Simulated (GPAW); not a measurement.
# Near-edge structure at the As K edge of zinc-blende (GaAs)₁₋ₓ(InAs)ₓ at x = 1

What does the As K edge look like in zinc-blende (GaAs)₁₋ₓ(InAs)ₓ at x = 1?

Calculated with GPAW 26.7.0; X-ray absorption from dipole matrix elements to empty bands, plane-wave PAW LDA.

**1. The starting structure**

Symmetry: F-43m, No. 216, cubic system. The conventional cell has a = 6.058 Å, b = 6.058 Å, c = 6.058 Å, α = 90.00°, β = 90.00°, γ = 90.00°. In has 4 As at 2.62 Å nearest. Nearest to As lie 4 In at 2.62 Å. 16-atom zinc-blende cell, 8 of 8 Ga sites taken by In at random, lattice constants typed for the ends and interpolated (Vegard). Farther neighbours are not listed.

As a file:

```xyz
16
Lattice="0.0000 6.0580 6.0580 6.0580 0.0000 6.0580 6.0580 6.0580 0.0000" Properties=species:S:1:pos:R:3 pbc="T T T"
In    0.0000    0.0000    0.0000
As    1.5145    1.5145    1.5145
In    3.0290    3.0290    0.0000
As    4.5435    4.5435    1.5145
In    3.0290    0.0000    3.0290
As    4.5435    1.5145    4.5435
In    6.0580    3.0290    3.0290
As    7.5725    4.5435    4.5435
In    0.0000    3.0290    3.0290
As    1.5145    4.5435    4.5435
In    3.0290    6.0580    3.0290
As    4.5435    7.5725    4.5435
In    3.0290    3.0290    6.0580
As    4.5435    4.5435    7.5725
In    6.0580    6.0580    6.0580
As    7.5725    7.5725    7.5725
```

**2. Ground state of the crystal**

A plain self-consistent run shows whether there is a gap, which decides the set-up of the core-hole run.

File scf.py:

```python
import numpy as np
from ase import Atoms
from ase.parallel import parprint, paropen
from gpaw import GPAW, PW, FermiDirac, Mixer, MixerDif, setup_paths
from gpaw.test import gen
setup_paths.insert(0, '.')
gen('As', name='nch1s', xcname='LDA', corehole=(1, 0, 0), write_xml=True)
from gpaw.mpi import world
world.barrier()

atoms = Atoms('InAsInAsInAsInAsInAsInAsInAsInAs',
    cell=[[0, 6.058, 6.058],
     [6.058, 0, 6.058],
     [6.058, 6.058, 0]],
    scaled_positions=[[0, 0, 0],
     [0.125, 0.125, 0.125],
     [0, 0, 0.5],
     [0.125, 0.125, 0.625],
     [0, 0.5, 0],
     [0.125, 0.625, 0.125],
     [0, 0.5, 0.5],
     [0.125, 0.625, 0.625],
     [0.5, 0, 0],
     [0.625, 0.125, 0.125],
     [0.5, 0, 0.5],
     [0.625, 0.125, 0.625],
     [0.5, 0.5, 0],
     [0.625, 0.625, 0.125],
     [0.5, 0.5, 0.5],
     [0.625, 0.625, 0.625]],
    pbc=True)
atoms.calc = calc = GPAW(legacy_gpaw=True, mode=PW(400, force_complex_dtype=True), xc='LDA', setups={1: 'nch1s'},
    kpts={'size': (4, 4, 4), 'gamma': True}, occupations=FermiDirac(0.05),
    charge=0, mixer=Mixer(0.1, 5, 50), maxiter=150,
    convergence={'density': 0.0001, 'eigenstates': 1e-6}, txt='scf.txt')
energy = atoms.get_potential_energy() + calc.get_reference_energy()
ef = calc.get_fermi_level()
out = dict(energy=energy, fermi=ef, forces=atoms.get_forces().tolist())
parprint(f'all-electron energy {energy:.4f} eV, Fermi level {ef:.4f} eV')
ev = np.array([[calc.get_eigenvalues(k, s) for k in range(len(calc.get_ibz_k_points()))] for s in range(calc.get_number_of_spins())])
out['homo'], out['lumo'], out['counts'] = ev[ev < ef].max(), ev[ev > ef].min(), sorted(set((ev < ef).sum((0, 2)).tolist()))
out['filled'] = (ev[:, 0] < ef).sum(1).tolist()
import json
with paropen('out.json', 'w') as f:
    json.dump(out, f)
```

Launch:

```sh
> OMP_NUM_THREADS=1 mpirun -n 4 gpaw python scf.py
```

Numbers of over 12 decimals in the logs are rounded to 6 here.

What it wrote:

```text
Input parameters:
  convergence: {density: 0.0001,
                eigenstates: 1e-06}
  kpts: {gamma: True,
         size: (4, 4, 4)}
  maxiter: 150
  mixer: {backend: pulay,
          beta: 0.1,
          method: separate,
          nmaxold: 5,
          weight: 50}
  mode: {ecut: 400.0,
         force_complex_dtype: True,
         name: pw}
  occupations: {fixmagmom: False,
                name: fermi-dirac,
                width: 0.05}
  setups: {1: nch1s}

Initialize ...

[... PAW data sets ...]

Reference energy: -1770033.585955  # eV

Spin-paired calculation

[... convergence settings ...]
Symmetries present (total): 6
  [... symmetry matrices ...]

64 k-points: 4 x 4 x 4 Monkhorst-Pack grid + [1/8,1/8,1/8]
13 k-points in the irreducible part of the Brillouin zone
       k-points in crystal coordinates                weights
   0:     0.00000000    0.00000000    0.00000000          1/64
   1:     0.25000000    0.00000000   -0.25000000          6/64
   2:     0.25000000    0.00000000    0.00000000          6/64
   3:     0.25000000    0.25000000   -0.25000000          6/64
   4:     0.25000000    0.25000000    0.00000000          6/64
   5:     0.25000000    0.25000000    0.25000000          2/64
   6:     0.50000000    0.00000000    0.00000000          3/64
   7:     0.50000000    0.25000000   -0.25000000          6/64
   8:     0.50000000    0.25000000    0.00000000         12/64
   9:     0.50000000    0.25000000    0.25000000          6/64
          ...
  12:     0.50000000    0.50000000    0.50000000          1/64

Wave functions: Plane wave expansion
  Cutoff energy: 400.000 eV
  Number of coefficients (min, max): 7991, 8144
  Pulay-stress correction: 0.000000 eV/Ang^3 (de/decut=0.000000)
  Using FFTW library
  Wavefunction extrapolation:
    Improved wavefunction reuse through dual PAW basis

Occupation numbers: Fermi-Dirac:
  width: 0.0500  # eV

Eigensolver
   Davidson(niter=2)

Densities:
  Coarse grid: 40*40*40 grid
  Fine grid: 80*80*80 grid
  Total Charge: 0.000000

Density mixing:
  Method: separate
  Backend: pulay
  Linear mixing parameter: 0.1
  old densities: 5
  Width of damping distribution: 1.1
  Damping of long wavelength oscillations: 50

[... Hamiltonian set-up ...]
Number of atoms: 16
Number of atomic orbitals: 104
Number of bands in calculation: 91
Number of valence electrons: 144
Bands to converge: occupied

... initialized

Initializing position-dependent things.

Density initialized from atomic densities
Creating initial wave functions:
  91 bands from LCAO basis set

                              As
                     As
                         In
                       As
                In
             As             As
                  In
                   As
         In             In
                     As
              In
            As
                In
       In

Atomic positions and initial magnetic moments

Positions:
   0 In     0.000000    0.000000    0.000000    ( 0.0000,  0.0000,  0.0000)
   1 As     1.514500    1.514500    1.514500    ( 0.0000,  0.0000,  0.0000)
   2 In     3.029000    3.029000    0.000000    ( 0.0000,  0.0000,  0.0000)
   3 As     4.543500    4.543500    1.514500    ( 0.0000,  0.0000,  0.0000)
   4 In     3.029000    0.000000    3.029000    ( 0.0000,  0.0000,  0.0000)
   5 As     4.543500    1.514500    4.543500    ( 0.0000,  0.0000,  0.0000)
   6 In     6.058000    3.029000    3.029000    ( 0.0000,  0.0000,  0.0000)
[...]
13 As     4.543500    4.543500    7.572500    ( 0.0000,  0.0000,  0.0000)
  14 In     6.058000    6.058000    6.058000    ( 0.0000,  0.0000,  0.0000)
  15 As     7.572500    7.572500    7.572500    ( 0.0000,  0.0000,  0.0000)

Unit cell:
           periodic     x           y           z      points  spacing
  1. axis:    yes    0.000000    6.058000    6.058000    40     0.1749
  2. axis:    yes    6.058000    0.000000    6.058000    40     0.1749
  3. axis:    yes    6.058000    6.058000    0.000000    40     0.1749

  Lengths:   8.567306   8.567306   8.567306
  Angles:   60.000000  60.000000  60.000000

Effective grid spacing dv^(1/3) = 0.1908

iter:   1   -74.953437
iter:   2   -74.241260   -2.13  -1.18
iter:   3   -73.057182   -1.75  -1.25
iter:   4   -73.004019   -3.37  -1.62
iter:   5   -72.961268   -3.14  -1.75
iter:   6   -72.950608c  -3.59  -2.59
iter:   7   -72.949048c  -4.68  -2.59
iter:   8   -72.947656c  -5.12  -2.86
iter:   9   -72.947580c  -5.75  -3.20
iter:  10   -72.947291c  -5.49  -3.22
iter:  11   -72.947290c  -6.66c -4.05c

Converged after 11 iterations.

Dipole moment: (-25.019866, -25.019866, -25.019866) |e|*Ang

Energy contributions relative to reference atoms: (reference = -1770033.585955)

Kinetic:       +192.891254
Potential:     -180.183887
External:        +0.000000
XC:             -88.020817
Entropy (-ST):   -0.004272
Local:           +2.368296
SIC:             +0.000000
--------------------------
Free energy:    -72.949426
Extrapolated:   -72.947290

Showing only first 2 kpts
 Kpt  Band  Eigenvalues  Occupancy
  0    70      4.48661    1.43750
  0    71      4.48662    1.43749
  0    72      4.48662    1.43749
  0    73      5.25699    0.00000

  1    70      3.36729    2.00000
  1    71      4.23835    1.99456
  1    72      6.13375    0.00000
  1    73      6.37542    0.00000

Fermi level: 4.53353

No gap
No difference between direct/indirect transitions

Forces in eV/Ang:
  0 In    0.00006    0.00006    0.00006
  1 As   -0.00001   -0.00001   -0.00001
  2 In   -0.00003   -0.00003    0.00008
  3 As   -0.00000   -0.00000   -0.00001
  4 In   -0.00003    0.00008   -0.00003
  5 As   -0.00000   -0.00001   -0.00000
  6 In    0.00003   -0.00001   -0.00001
[...]
13 As    0.00002    0.00002   -0.00004
 14 In    0.00004    0.00004    0.00004
 15 As   -0.00004   -0.00004   -0.00004
Scalar-relativistic atomic LDA calculation for As (Arsenic, Z=33)
Core hole in 1s state (1s occupation: 2.0)
600 radial gridpoints.
|------------------------------------------------|
|------------------------------------------------|
[... the atom generator's iteration count ...]

Energy contributions:
-------------------------
Kinetic:    +2298.810624
XC:           -80.495842
Potential:  -4475.454781
-------------------------
Total:      -2257.139999

state      eigenvalue         ekin         rmax
-----------------------------------------------
1s^2.0 :  -429.649646   549.714764        0.030
2s^2.0 :   -54.524652   106.313752        0.170
2p^6.0 :   -47.885737   103.662753        0.136
3s^2.0 :    -6.960589    24.669262        0.522
3p^6.0 :    -4.903404    22.221985        0.521
3d^10.0:    -1.502997    17.049353        0.475
4s^2.0 :    -0.539904     3.098002        1.606
4p^3.0 :    -0.196323     1.805704        1.971
-----------------------------------------------
(units: Bohr and Hartree)

Generating PAW setup
Kinetic energy of the core from tauc = 2313.918695
Cutoffs:
rc(s)=2.000
rc(p)=2.000
rc(d)=2.000
rc(vbar)=1.800
rc(comp)=2.000
rc(nct)=2.000

Kinetic energy of the core states: 2287.197508
Charge: 0.0
Core electrons: 28.0
Valence electrons: 5.0
Pseudo-core charge: 1.220635
Shape function alpha=2.500
Pseudo-electron charge 6.693983
state    eigenvalue         norm
--------------------------------
4s(2) :    -0.539904     1.201804
*s    :     0.460096
4p(3) :    -0.196323     1.023247
*p    :     0.803677
*d    :     0.000000
--------------------------------

Diagonalizing with gridspacing h=0.050

state   all-electron     PAW
-------------------------------
4s:      -0.539904    -0.540221
4p:      -0.196323    -0.196570
*d:                    0.036990
*f:                    0.071517
-------------------------------
all-electron energy -1770106.5332 eV, Fermi level 4.5335 eV
```

It took 67 s on 4 MPI ranks of Arm Neoverse V2, shared host; peak memory 0.38 GiB.

The mesh shows no gap, so the system is treated as a metal and the core electron is put at the Fermi level (neutral cell).

**3. Cell without a hole, the energy reference**

The photon energy needs a difference of total energies, so the cell and mesh of the coming hole run are first run without a hole.

Changes to scf.py since step 2:

```diff
@@ -32,3 +32,3 @@
 atoms.calc = calc = GPAW(legacy_gpaw=True, mode=PW(400, force_complex_dtype=True), xc='LDA', setups={1: 'nch1s'},
-    kpts={'size': (4, 4, 4), 'gamma': True}, occupations=FermiDirac(0.05),
+    kpts={'size': (3, 3, 3), 'gamma': True}, occupations=FermiDirac(0.1),
     charge=0, mixer=Mixer(0.1, 5, 50), maxiter=150,
```

What it wrote:

```text
Input parameters:
  convergence: {density: 0.0001,
                eigenstates: 1e-06}
  kpts: {gamma: True,
         size: (3, 3, 3)}
  maxiter: 150
  mixer: {backend: pulay,
          beta: 0.1,
          method: separate,
          nmaxold: 5,
          weight: 50}
  mode: {ecut: 400.0,
         force_complex_dtype: True,
         name: pw}
  occupations: {fixmagmom: False,
                name: fermi-dirac,
[...]
4s(2) :    -0.539904     1.201804
*s    :     0.460096
4p(3) :    -0.196323     1.023247
*p    :     0.803677
*d    :     0.000000
--------------------------------

Diagonalizing with gridspacing h=0.050

state   all-electron     PAW
-------------------------------
4s:      -0.539904    -0.540221
4p:      -0.196323    -0.196570
*d:                    0.036990
*f:                    0.071517
-------------------------------
all-electron energy -1770106.4022 eV, Fermi level 4.6036 eV
[key lines of the parts left out:]
Converged after 12 iterations.
Dipole moment: (-24.987568, -24.987568, -24.987568) |e|*Ang
Free energy:    -72.828162
Fermi level: 4.60358
```

It took 32 s on 4 MPI ranks; peak memory 0.27 GiB.

Reference energy: -1770106.402 eV with the cores included.

(Part 1 of 2 ends here.)

[Banner, clock and machine lines of the logs are left out without a mark of their own.]

[Logs are printed without paths, hosts, clocks, repeated set-up lines and the standing remarks that a program may print on its own settings, such as how far it seeks lower states.]

[Hosts, paths, dates, database ids (printed as entryN), source tags and the programs' standing remarks are cut or masked in the printed files.]

[Lists of maxima count a maximum above −3 eV only where it reaches 4 % of the highest in the window and stands out from its surroundings by 2 % of it (1.5 % where it reaches 55 %); shoulders and weaker maxima are passed over, and of the rest the first, up to two pre-edge ones and the few strongest are named.]
